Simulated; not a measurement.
# NbC/BP/NbC: conductance against the thickness of the layer, part 5 of 6

Wanted: T(E), the conductance and its decay constant for NbC/BP/NbC. Both electrodes are NbC rock salt(111); the barrier is BP zinc blende(111) (whole bilayers). In the first transport cell, after relaxation, the nearest pair of electrode and barrier is Nb–P at 2.91 Å, at a slant, at the lower face and Nb–B at 2.62 Å, at a slant, at the upper one. All share a net of side 3.182 Å, which strains the lower electrode by +0.0 % and the barrier by -1.1 %, against typed lattice constants near PBE's. The first steps treat the bulk electrodes alone.

PBE DFT, plane waves, PAW files (the session's first sound run).

So far, transmission at the Fermi level (a spin, zone mean): step 4 (transmission over a wide range of energy) 0.120; step 5 (conductance on a fine mesh, atomic planes in the barrier 4, gap between the …) 0.264; step 6 (conductance, 36 atoms) 0.159. Also channels of the lower lead: step 4 1.33; step 6 1.27.

## 7. Conductance on a fine mesh, atomic planes in the barrier 8, gap between the electrodes 12.84 Å

Level of this step: PBE DFT, plane waves, PAW files; ballistic transmission by layer matching between semi-infinite leads.

System of this step: NbC/BP/NbC. The cell holds 38 atoms: 16 Nb, 14 C, 4 P and 4 B. Its edges and angles: a = 3.182 Å, b = 3.182 Å, c = 62.547 Å, α = 90.0°, β = 90.0°, γ = 120.0°. Regions: left electrode, 15 atoms (8 Nb and 7 C); barrier, 8 atoms (4 P and 4 B); right electrode, 15 atoms (8 Nb and 7 C). Vacuum lies along c.

Barrier layers are added or taken out in the middle, and the relaxed faces stay.

Contents of input.yaml:

```yaml
crystal:
  lattice:
    - [3.182, 0.0, 0.0]
    - [-1.591, 2.7556928348, 0.0]
    - [0.0, 0.0, 62.5474425621]
  atoms:
    - { symbol: Nb, position: [0.33333333, 0.66666667, 0.1119150474] }
    - { symbol: C, position: [0.66666667, 0.33333333, 0.132564745] }
    - { symbol: Nb, position: [0.0, 0.0, 0.1532144425] }
    - { symbol: C, position: [0.33333333, 0.66666667, 0.1738641401] }
    - { symbol: Nb, position: [0.66666667, 0.33333333, 0.1945138376] }
    - { symbol: C, position: [0.0, 0.0, 0.2151635352] }
    - { symbol: Nb, position: [0.33333333, 0.66666667, 0.2358132327] }
    - { symbol: C, position: [0.66666667, 0.33333333, 0.2564629303] }
    - { symbol: Nb, position: [0.0, 0.0, 0.2771126278] }
    - { symbol: C, position: [0.33333333, 0.66666667, 0.2977623254] }
    - { symbol: Nb, position: [0.66666667, 0.33333333, 0.3184120229] }
    - { symbol: C, position: [0.0, 0.0, 0.3390617205] }
    - { symbol: Nb, position: [0.33333333, 0.66666667, 0.359711418] }
    - { symbol: C, position: [0.66666667, 0.33333333, 0.3803611156] }
    - { symbol: Nb, position: [0.0, 0.0, 0.3969846687] }
    - { symbol: P, position: [0.33333333, 0.66666667, 0.4331270123] }
    - { symbol: B, position: [0.66666667, 0.33333333, 0.4449090826] }
    - { symbol: P, position: [0.66666667, 0.33333333, 0.4765579441] }
    - { symbol: B, position: [0.0, 0.0, 0.4869465813] }
    - { symbol: P, position: [0.0, 0.0, 0.5188497552] }
    - { symbol: B, position: [0.33333333, 0.66666667, 0.5292383924] }
    - { symbol: P, position: [0.33333333, 0.66666667, 0.5611415663] }
    - { symbol: B, position: [0.66666667, 0.33333333, 0.572312631] }
    - { symbol: Nb, position: [0.0, 0.0, 0.6022648209] }
    - { symbol: C, position: [0.33333333, 0.66666667, 0.6196388844] }
    - { symbol: Nb, position: [0.66666667, 0.33333333, 0.640288582] }
    - { symbol: C, position: [0.0, 0.0, 0.6609382795] }
    - { symbol: Nb, position: [0.33333333, 0.66666667, 0.6815879771] }
    - { symbol: C, position: [0.66666667, 0.33333333, 0.7022376746] }
    - { symbol: Nb, position: [0.0, 0.0, 0.7228873722] }
    - { symbol: C, position: [0.33333333, 0.66666667, 0.7435370697] }
    - { symbol: Nb, position: [0.66666667, 0.33333333, 0.7641867673] }
    - { symbol: C, position: [0.0, 0.0, 0.7848364648] }
    - { symbol: Nb, position: [0.33333333, 0.66666667, 0.8054861624] }
    - { symbol: C, position: [0.66666667, 0.33333333, 0.8261358599] }
    - { symbol: Nb, position: [0.0, 0.0, 0.8467855575] }
    - { symbol: C, position: [0.33333333, 0.66666667, 0.867435255] }
    - { symbol: Nb, position: [0.66666667, 0.33333333, 0.8880849526] }
kpoints:
  mp_grid: { grid: [12, 12, 1] }
scf:
  occupations: { method: fermi_dirac, width: 0.1 }
  max_iter: 150
hamiltonian:
  xc: pbe
output:
  transmission:
    kmesh: [30, 30]
    e_range: [-0.26, 0.27]
    de: 0.0375
    leads: [[6, 8], [30, 32]]
```

Run with:

```
$ dft run input.yaml --threads 4 --pin off --max-ram 10240MiB --backend cpu --events-out ev --progress --plain --runs-dir out
```

Numbers of over 12 decimals in the logs are rounded to 6 here.

The log of the run:

```text
[...]
Crystal: 38 atoms, lattice volume = 548.454 Å³
Basis set: ecut = 420 eV, 10805 PW (Γ)
Bands: 186, of which v1, the nominal top of the filled ones, is band 148 counted from 1 (147 counted from 0)
Symmetry: 6 space group operations
[...]
k-points: 19 of 144 (time reversal used)
[...]
channels       : 1.273333e0 a spin
[...]
slowest decay  : 0.1743 /Å at (0.3333, 0.3000)
[...]
filled         : 6.9 meV over the level at which it is neutral
    channels       : 1.273333e0 a spin
[...]
slowest decay  : 0.1746 /Å at (0.3333, 0.3000)
  junction   : crystal 0 to crystal 1, 17.22 to 45.10 Å
    transmission   : 5.992351e-2 a spin
[...]
resistance     : 1.7468e-2 Ω µm² beyond half of each lead's own
[key lines of the parts left out:]
SCF converged after 9 iterations
Free energy (F): -80012.119415 eV
Fermi energy:    12.750975 eV
```

Wall time 6.1 min (4 threads of Arm Neoverse N1, shared host); peak memory 3 GiB.

G = 5.4e13 S/m² (1/G = 0.0184 Ω µm²), 0.43 times the step before of this kind. The largest error estimate is 50 %, from the leads' potential steps. In the worse lead the potential repeats within 38 meV, which the program flags as too much for a lead, so G carries that doubt.

## 8. Conductance on a fine mesh, atomic planes in the barrier 10, gap between the electrodes 15.48 Å

System of this step: NbC/BP/NbC. The cell holds 40 atoms: 16 Nb, 14 C, 5 P and 5 B. Cell: a = 3.182 Å, b = 3.182 Å, c = 65.193 Å, α = 90.0°, β = 90.0°, γ = 120.0°. Regions: left electrode, 15 atoms (8 Nb and 7 C); barrier, 10 atoms (5 P and 5 B); right electrode, 15 atoms (8 Nb and 7 C). Vacuum lies along c.

Barrier layers are added or taken out in the middle, and the relaxed faces stay.

Contents of input.yaml:

```yaml
crystal:
  lattice:
    - [3.182, 0.0, 0.0]
    - [-1.591, 2.7556928348, 0.0]
    - [0.0, 0.0, 65.1926871856]
  atoms:
    - { symbol: Nb, position: [0.33333333, 0.66666667, 0.1073740062] }
    - { symbol: C, position: [0.66666667, 0.33333333, 0.127185826] }
    - { symbol: Nb, position: [0.0, 0.0, 0.1469976459] }
    - { symbol: C, position: [0.33333333, 0.66666667, 0.1668094657] }
    - { symbol: Nb, position: [0.66666667, 0.33333333, 0.1866212855] }
    - { symbol: C, position: [0.0, 0.0, 0.2064331053] }
    - { symbol: Nb, position: [0.33333333, 0.66666667, 0.2262449251] }
    - { symbol: C, position: [0.66666667, 0.33333333, 0.2460567449] }
    - { symbol: Nb, position: [0.0, 0.0, 0.2658685647] }
    - { symbol: C, position: [0.33333333, 0.66666667, 0.2856803845] }
    - { symbol: Nb, position: [0.66666667, 0.33333333, 0.3054922043] }
    - { symbol: C, position: [0.0, 0.0, 0.3253040242] }
    - { symbol: Nb, position: [0.33333333, 0.66666667, 0.345115844] }
    - { symbol: C, position: [0.66666667, 0.33333333, 0.3649276638] }
    - { symbol: Nb, position: [0.0, 0.0, 0.3808767031] }
    - { symbol: P, position: [0.33333333, 0.66666667, 0.4155525426] }
    - { symbol: B, position: [0.66666667, 0.33333333, 0.4268565462] }
    - { symbol: P, position: [0.66666667, 0.33333333, 0.4572212303] }
    - { symbol: B, position: [0.0, 0.0, 0.4671883403] }
    - { symbol: P, position: [0.0, 0.0, 0.4977970178] }
    - { symbol: B, position: [0.33333333, 0.66666667, 0.5077641278] }
    - { symbol: P, position: [0.33333333, 0.66666667, 0.5383728053] }
    - { symbol: B, position: [0.66666667, 0.33333333, 0.5483399153] }
    - { symbol: P, position: [0.66666667, 0.33333333, 0.5789485928] }
    - { symbol: B, position: [0.0, 0.0, 0.5896663828] }
    - { symbol: Nb, position: [0.33333333, 0.66666667, 0.618403239] }
    - { symbol: C, position: [0.66666667, 0.33333333, 0.6350723362] }
    - { symbol: Nb, position: [0.0, 0.0, 0.654884156] }
    - { symbol: C, position: [0.33333333, 0.66666667, 0.6746959758] }
    - { symbol: Nb, position: [0.66666667, 0.33333333, 0.6945077957] }
    - { symbol: C, position: [0.0, 0.0, 0.7143196155] }
    - { symbol: Nb, position: [0.33333333, 0.66666667, 0.7341314353] }
    - { symbol: C, position: [0.66666667, 0.33333333, 0.7539432551] }
    - { symbol: Nb, position: [0.0, 0.0, 0.7737550749] }
    - { symbol: C, position: [0.33333333, 0.66666667, 0.7935668947] }
    - { symbol: Nb, position: [0.66666667, 0.33333333, 0.8133787145] }
    - { symbol: C, position: [0.0, 0.0, 0.8331905343] }
    - { symbol: Nb, position: [0.33333333, 0.66666667, 0.8530023541] }
    - { symbol: C, position: [0.66666667, 0.33333333, 0.872814174] }
    - { symbol: Nb, position: [0.0, 0.0, 0.8926259938] }
kpoints:
  mp_grid: { grid: [12, 12, 1] }
scf:
  occupations: { method: fermi_dirac, width: 0.1 }
  max_iter: 150
hamiltonian:
  xc: pbe
output:
  transmission:
    kmesh: [30, 30]
    e_range: [-0.26, 0.27]
    de: 0.0375
    leads: [[6, 8], [32, 34]]
```

The log of the run:

```text
[...]
Crystal: 40 atoms, lattice volume = 571.650 Å³
Basis set: ecut = 420 eV, 11245 PW (Γ)
Bands: 192, of which v1, the nominal top of the filled ones, is band 152 counted from 1 (151 counted from 0)
Symmetry: 6 space group operations
[...]
k-points: 19 of 144 (time reversal used)
[...]
channels       : 1.273333e0 a spin
[...]
slowest decay  : 0.1742 /Å at (0.3333, 0.3000)
[...]
filled         : 6.9 meV over the level at which it is neutral
    channels       : 1.273333e0 a spin
[...]
slowest decay  : 0.1746 /Å at (0.3333, 0.3000)
  junction   : crystal 0 to crystal 1, 17.22 to 47.74 Å
    transmission   : 2.617902e-2 a spin
[...]
resistance     : 4.1347e-2 Ω µm² beyond half of each lead's own
[key lines of the parts left out:]
SCF converged after 9 iterations
Free energy (F): -80924.545036 eV
Fermi energy:    12.630060 eV
```

Elapsed: 6.5 min, on 4 threads; peak memory 3.1 GiB; 24 min of CPU time.

G = 2.4e13 S/m² (1/G = 0.0422 Ω µm²), 0.43 times the step before of this kind. The largest error estimate is 50 %, from the leads' potential steps. In the worse lead the potential repeats within 38 meV, which the program flags as too much for a lead, so G carries that doubt.

## 9. Conductance, atomic planes in the barrier 12, gap between the electrodes 18.13 Å

System of this step: NbC/BP/NbC. The cell holds 42 atoms: 16 Nb, 14 C, 6 P and 6 B. Cell: a = 3.182 Å, b = 3.182 Å, c = 67.838 Å, α = 90.0°, β = 90.0°, γ = 120.0°. Regions: left electrode, 15 atoms (8 Nb and 7 C); barrier, 12 atoms (6 P and 6 B); right electrode, 15 atoms (8 Nb and 7 C). Vacuum lies along c.

Barrier layers are added or taken out in the middle, and the relaxed faces stay.

Contents of input.yaml:

```yaml
crystal:
  lattice:
    - [3.182, 0.0, 0.0]
    - [-1.591, 2.7556928348, 0.0]
    - [0.0, 0.0, 67.8379318092]
  atoms:
    - { symbol: Nb, position: [0.33333333, 0.66666667, 0.1031871081] }
    - { symbol: C, position: [0.66666667, 0.33333333, 0.1222263939] }
    - { symbol: Nb, position: [0.0, 0.0, 0.1412656796] }
    - { symbol: C, position: [0.33333333, 0.66666667, 0.1603049654] }
    - { symbol: Nb, position: [0.66666667, 0.33333333, 0.1793442512] }
    - { symbol: C, position: [0.0, 0.0, 0.198383537] }
    - { symbol: Nb, position: [0.33333333, 0.66666667, 0.2174228228] }
    - { symbol: C, position: [0.66666667, 0.33333333, 0.2364621086] }
    - { symbol: Nb, position: [0.0, 0.0, 0.2555013944] }
    - { symbol: C, position: [0.33333333, 0.66666667, 0.2745406802] }
    - { symbol: Nb, position: [0.66666667, 0.33333333, 0.293579966] }
    - { symbol: C, position: [0.0, 0.0, 0.3126192518] }
    - { symbol: Nb, position: [0.33333333, 0.66666667, 0.3316585376] }
    - { symbol: C, position: [0.66666667, 0.33333333, 0.3506978234] }
    - { symbol: Nb, position: [0.0, 0.0, 0.3660249524] }
    - { symbol: P, position: [0.33333333, 0.66666667, 0.3993486564] }
    - { symbol: B, position: [0.66666667, 0.33333333, 0.4102118762] }
    - { symbol: P, position: [0.66666667, 0.33333333, 0.4393925322] }
    - { symbol: B, position: [0.0, 0.0, 0.4489709888] }
    - { symbol: P, position: [0.0, 0.0, 0.4783861241] }
    - { symbol: B, position: [0.33333333, 0.66666667, 0.4879645807] }
    - { symbol: P, position: [0.33333333, 0.66666667, 0.5173797159] }
    - { symbol: B, position: [0.66666667, 0.33333333, 0.5269581725] }
    - { symbol: P, position: [0.66666667, 0.33333333, 0.5563733077] }
    - { symbol: B, position: [0.0, 0.0, 0.5659517643] }
    - { symbol: P, position: [0.0, 0.0, 0.5953668995] }
    - { symbol: B, position: [0.33333333, 0.66666667, 0.6056667644] }
    - { symbol: Nb, position: [0.66666667, 0.33333333, 0.6332830673] }
    - { symbol: C, position: [0.0, 0.0, 0.6493021766] }
    - { symbol: Nb, position: [0.33333333, 0.66666667, 0.6683414624] }
    - { symbol: C, position: [0.66666667, 0.33333333, 0.6873807482] }
    - { symbol: Nb, position: [0.0, 0.0, 0.706420034] }
    - { symbol: C, position: [0.33333333, 0.66666667, 0.7254593198] }
    - { symbol: Nb, position: [0.66666667, 0.33333333, 0.7444986056] }
    - { symbol: C, position: [0.0, 0.0, 0.7635378914] }
    - { symbol: Nb, position: [0.33333333, 0.66666667, 0.7825771772] }
    - { symbol: C, position: [0.66666667, 0.33333333, 0.801616463] }
    - { symbol: Nb, position: [0.0, 0.0, 0.8206557488] }
    - { symbol: C, position: [0.33333333, 0.66666667, 0.8396950346] }
    - { symbol: Nb, position: [0.66666667, 0.33333333, 0.8587343204] }
    - { symbol: C, position: [0.0, 0.0, 0.8777736061] }
    - { symbol: Nb, position: [0.33333333, 0.66666667, 0.8968128919] }
kpoints:
  mp_grid: { grid: [12, 12, 1] }
scf:
  occupations: { method: fermi_dirac, width: 0.1 }
  max_iter: 150
hamiltonian:
  xc: pbe
output:
  transmission:
    kmesh: [30, 30]
    e_range: [-0.26, 0.27]
    de: 0.0375
    leads: [[6, 8], [34, 36]]
```

The log of the run:

```text
[...]
Crystal: 42 atoms, lattice volume = 594.845 Å³
Basis set: ecut = 420 eV, 11723 PW (Γ)
Bands: 198, of which v1, the nominal top of the filled ones, is band 156 counted from 1 (155 counted from 0)
Symmetry: 6 space group operations
[...]
k-points: 19 of 144 (time reversal used)
[...]
channels       : 1.273333e0 a spin
[...]
slowest decay  : 0.1742 /Å at (0.3333, 0.3000)
[...]
filled         : 6.8 meV over the level at which it is neutral
    channels       : 1.273333e0 a spin
[...]
slowest decay  : 0.1746 /Å at (0.3333, 0.3000)
  junction   : crystal 0 to crystal 1, 17.22 to 50.39 Å
    transmission   : 1.108353e-2 a spin
[...]
resistance     : 9.9068e-2 Ω µm² beyond half of each lead's own
[key lines of the parts left out:]
SCF converged after 10 iterations
Free energy (F): -81836.976666 eV
Fermi energy:    12.518100 eV
```

The job ended after 7 min (4 threads; peak memory 3.4 GiB; 26 min of CPU time).

G = 1.0e13 S/m² (1/G = 0.1000 Ω µm²), 0.42 times the step before of this kind. The largest error estimate is 59 %, from the leads' potential steps. In the worse lead the potential repeats within 38 meV, which the program flags as too much for a lead, so G carries that doubt.

## 10. Side by side

Times are for 4 threads of Arm Neoverse N1, shared host. The series side by side:

| no. | gap between the electrodes (Å) | junction conductance (S/m²) | resistance-area product beyond the leads (Ω um²) | time | memory (GiB) |
| --- | --- | --- | --- | --- | --- |
| 1 | 7.55 | 2.35e14 | 0.003358 | 5.6 min | 2.6 |
| 2 | 10.19 | 1.26e14 | 0.007068 | 5.9 min | 2.8 |
| 3 | 12.84 | 5.45e13 | 0.01747 | 6.1 min | 3.0 |
| 4 | 15.48 | 2.37e13 | 0.04135 | 6.5 min | 3.1 |
| 5 | 18.13 | 1.00e13 | 0.09907 | 7 min | 3.4 |

The runs together. Table of transmission, zone mean by energy, zero at the Fermi level:

| energy (eV) | 7.55 | 10.19 | 12.84 | 15.48 | 18.13 |
| --- | --- | --- | --- | --- | --- |
| -0.260 | 0.264 | 0.129 | 0.0628 | 0.0354 | 0.0216 |
| -0.223 | 0.256 | 0.122 | 0.0565 | 0.0313 | 0.0185 |
| -0.185 | 0.258 | 0.118 | 0.0498 | 0.0266 | 0.0159 |
| -0.147 | 0.255 | 0.128 | 0.0533 | 0.0264 | 0.0140 |
| -0.110 | 0.275 | 0.131 | 0.0603 | 0.0292 | 0.0147 |
| -0.072 | 0.272 | 0.123 | 0.0547 | 0.0294 | 0.0160 |
| -0.035 | 0.265 | 0.126 | 0.0586 | 0.0280 | 0.0118 |
| 0.003 | 0.264 | 0.159 | 0.0599 | 0.0262 | 0.0111 |
| 0.040 | 0.264 | 0.147 | 0.0692 | 0.0273 | 0.00988 |
| 0.077 | 0.276 | 0.137 | 0.0620 | 0.0229 | 0.00784 |
| 0.115 | 0.275 | 0.149 | 0.0642 | 0.0240 | 0.00862 |
| 0.152 | 0.268 | 0.141 | 0.0645 | 0.0252 | 0.00786 |
| 0.190 | 0.266 | 0.159 | 0.0553 | 0.0194 | 0.00646 |
| 0.228 | 0.256 | 0.148 | 0.0551 | 0.0202 | 0.00678 |
| 0.265 | 0.259 | 0.145 | 0.0536 | 0.0215 | 0.00752 |

## 11. Fit against thickness

This step: Fit of the logarithm of the conductance against the barrier's thickness, from PBE DFT, plane waves, PAW files.

No new run: the logarithm is fitted against the thickness.

Numbers from this step:

```
decay constant of the conductance : 0.3 Å⁻¹
r.m.s. misfit of ln G             : 0.06
```

From the end points alone, β = ln(2.35e+14 / 1e+13) / 10.58 Å = 3.16 / 10.58 Å = 0.30 Å⁻¹. One end point carries an error estimate of 59 %; a factor of 1.6 on it would move β by 0.04 Å⁻¹.

(Continued in part 6 of 6.)

[Logs are printed without paths, hosts, clocks, repeated set-up lines and the standing remarks that a program may print on its own settings, such as how far it seeks lower states.]

[Hosts, paths, dates, database ids (printed as entryN), source tags and the programs' standing remarks are cut or masked in the printed files.]
